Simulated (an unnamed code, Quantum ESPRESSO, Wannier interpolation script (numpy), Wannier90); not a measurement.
# 1T MoBr2 monolayer: Hall conductivities by two programs, part 2 of 2

Aim: run one cell of 1T MoBr2 monolayer through two programs and see how far the Hall conductivities agree, and at what cost.

unnamed code, and Quantum ESPRESSO with Wannier90; PBE, plane waves, spinors with spin–orbit coupling; Wannier interpolation.

So far, Hall conductivity along the spin axis (e²/h): step 7 (sums over the zone) 0.336.

### 11. Wannier90

The subspace is chosen for smoothness across the zone with the frozen states kept; with no localisation steps the functions are the projections of the trial orbitals on that subspace.

Contents of w.win:

```
num_wann = 28
num_bands = 94
exclude_bands = 1-8
dis_win_max = 18.63
dis_froz_max = 3.41
dis_num_iter = 100
dis_conv_tol = 1e-7
dis_mix_ratio = 0.8
num_iter = 0
conv_tol = 1e-6
conv_window = 4
num_print_cycles = 50
guiding_centres = true
spinors = true
spn_formatted = true
write_u_matrices = true
begin projections
f=-0.000000,-0.000000,0.500000:s;d
f=0.333333,0.666667,0.595467:s;p
f=0.666667,0.333333,0.404533:s;p
end projections
begin unit_cell_cart
ang
 3.71796787 0.00000000 0.00000000
 -1.85898393 3.21985462 -0.00000000
 0.00000000 -0.00000000 16.16000000
end unit_cell_cart
begin atoms_frac
Mo -0.00000000 -0.00000000 0.50000000
Br 0.33333333 0.66666667 0.59546719
Br 0.66666667 0.33333333 0.40453281
end atoms_frac
mp_grid = 4 4 1
begin kpoints
 0.0000000000 0.0000000000 0.0000000000
 0.0000000000 0.2500000000 0.0000000000
 0.0000000000 0.5000000000 0.0000000000
 ... (the rest of the uniform mesh)
end kpoints
```

Launch:

```
OMP_NUM_THREADS=1 mpirun -n 4 wannier90.x w > wannier90.out
```

Numbers from this step:

| Property | Result |
| --- | --- |
| gauge-invariant spread | 34.43 Å² |
| diagonal spread | 0.01901 Å² |
| off-diagonal spread | 8.647 Å² |
| total spread | 43.09 Å² |

Interpolated by postw90 (geninterp) along a path through the zone, the model misses the run's bands near the Fermi energy by 17 meV r.m.s. (76 meV at most).

### 12. Berry-phase sums

The same sums are made on Wannier90's model.

A script takes Wannier90's subspace and gauge as they are, with no iterations of its own, and reads the exact spin matrices. Pairs of states closer than 0.02 eV are damped in the spin and orbital sums (the key broadening serves the optics alone). Meshes are rounded to multiples of the Wannier mesh, and the results are averaged over the point group, which imposes its zeros and equalities. The cell holds 16.2 Å along the normal, vacuum included. Logs give S/cm of that cell; tables and results give the sheet's conductance, and components with a current or field along the normal have no meaning. The axis is that of the majority spin, which the programs print as a positive magnetization.

Contents of berry.in:

```
seed = w
model = wannier90
reduce_mesh = true
fermi_energy = 1.26721
temperature = 100
threads = 4
electrons = 20
moments = -0.000 -0.000 1.537  0.000 -0.000 0.016  0.000 -0.000 0.016
meshes = 52 52 1  108 108 1  164 164 1
outer_window = -16.41 18.63
frozen_window = -16.41 3.41
broadening = 0.05
plane = -0.5 -0.5 -0.0  1 0 0  0 1 0
plane_points = 61
node_window = 0.2
node_mesh = 14
```

Launch:

```
python berry.py berry.in
```

Wall time 5 s (4 threads); peak memory 0.14 GiB; 12 s of CPU time.

The model follows the run's bands within 1.5 eV of the Fermi energy to 17 meV r.m.s. and 76 meV at worst, inside the 50 and 400 meV that were set as limits.

On the meshes from coarse to fine the Hall conductance at 100 K reads 0.298, 0.305 and 0.301 e²/h. The last step changes it by about 1 %, so at the Fermi energy the sum has settled for this model.

On the meshes from coarse to fine the spin Hall component z:xy at 100 K reads 0.122, 0.125 and 0.123 (hbar/e) e²/h. The value is small, and the last step changes it by about 0.002.

### 13. The two chains compared

Potentials: norm-conserving in the unnamed code, norm-conserving in Quantum ESPRESSO (the same PseudoDojo files). Cutoffs 870 and 925.2 eV, self-consistent meshes 7×7×1 and 7×7×1, smearing 0.05 and 0.05 eV.

```csv
quantity,unnamed code,Quantum ESPRESSO
"Hall conductivity, xy (e²/h)",0.336,0.301
"Nernst conductivity, xy (nA/K)",0.446,0.48
spin Hall conductivity ((hbar/e) e²/h),0.146,0.123
"miss along the path near the Fermi energy, r.m.s. (eV)",0.01675,0.0174
```

The runs together. Table of anomalous Hall conductivity by shift of the Fermi energy, zero at the neutral filling:

```csv
shift of the Fermi energy (eV),unnamed code (e²/h),Quantum ESPRESSO (e²/h)
-1.50,-0.876,-0.698
-1.40,-0.208,-0.245
-1.30,0.055,0.061
-1.20,0.066,0.068
-1.10,-0.007,-0.017
-1.00,-0.005,-0.017
-0.90,0.061,0.049
-0.80,0.38,0.522
-0.65,0.681,0.653
-0.55,0.954,0.896
-0.45,-0.026,-0.049
-0.35,-0.019,-0.014
-0.25,-0.174,-0.18
-0.15,0.672,0.609
-0.05,0.666,0.69
0.00,0.336,0.3
0.05,0.156,0.12
0.15,-0.02,-0.052
0.25,-0.12,-0.143
0.35,-0.2,-0.216
0.45,-0.219,-0.23
0.55,0.002,0.024
0.65,-0.644,-0.646
0.80,-1.04,-0.839
0.90,-0.027,0.181
1.00,-0.277,-0.51
1.10,-0.951,-1.40
1.20,0.165,-0.095
1.30,0.152,0.145
1.40,0.289,0.304
1.50,0.365,0.458
```

### 14. A check by hand

The log gives 72.0 S/cm for a cell 16.16 Å high. A sheet's conductance is that value times the height: 72.0 S/cm × 16.16×10⁻⁸ cm = 1.164×10⁻⁵ S. One quantum is e²/h = 3.874×10⁻⁵ S, so the sheet carries 0.301 e²/h, whatever the vacuum.

### 15. Results

| Item | Value |
| --- | --- |
| Hall conductivity, xy, the unnamed code | 0.336 e²/h |
| Hall conductivity, xy, Quantum ESPRESSO | 0.301 e²/h |
| spin Hall conductivity, the unnamed code | 0.146 (hbar/e) e²/h |
| spin Hall conductivity, Quantum ESPRESSO | 0.123 (hbar/e) e²/h |

In words: The Hall conductivities, 0.336 and 0.301, differ by 10 % of the larger. The spin Hall conductivities, 0.146 and 0.123, differ by 16 % of the larger, more than the last mesh step of either sum. The cause can lie in the models or in the self-consistent states themselves; these runs don't tell which. A shift of the Fermi energy by ±0.1 eV moves the largest component of the unnamed-code model between 0.05 and 1.25 e²/h, so doping, disorder or another functional can change it much. Over the scan the two curves (xy) lie furthest apart at a shift of 0.85 eV (-0.553 against -1.08), which is 37 % of the larger curve's peak; it is a single point of the scan and may be an artefact of the mesh. Both models are summed by one script on like meshes, so this tests the states and the Wannier functions, not the sum. The spin operators differ too: projected for the unnamed code, exact for Quantum ESPRESSO. From the self-consistent run with spin–orbit coupling to the sums, without any relaxation, topology or separate path step: 7.4 core-minutes on shared hosts (the first; also minimised its own functions). The self-consistent runs give net moments of 1.99 and 1.99 μB a cell. In the results only the spin Hall component with the spin along the moments is given; where spin–orbit splittings are small, it also hangs on the damping of close pairs (0.02 eV here). Only the intrinsic part is computed; wherever there are carriers, scattering adds side-jump and skew parts of either sign. The typed magnetic state was kept; it was not shown to be the lowest, and a real sample may order otherwise. Without a Hubbard U, semilocal functionals describe the d shells of such compounds poorly.

[Logs and program files are shortened in this print: banners, set-up blocks, solver, clock and traceback lines can be left out without a mark of their own.]

[Logs are printed without paths, hosts, clocks, repeated set-up lines and the standing remarks that a program may print on its own settings, such as how far it seeks lower states.]

[Hosts, paths, dates, database ids (printed as entryN), source tags and the programs' standing remarks are cut or masked in the printed files.]

[Where a cell is said to come from a database of computed structures, the database is the Materials Project.]

[Lattice constants of own cells that a recipe calls measured were typed without a cited source.]

[This study's Quantum ESPRESSO runs used version 7.5.]
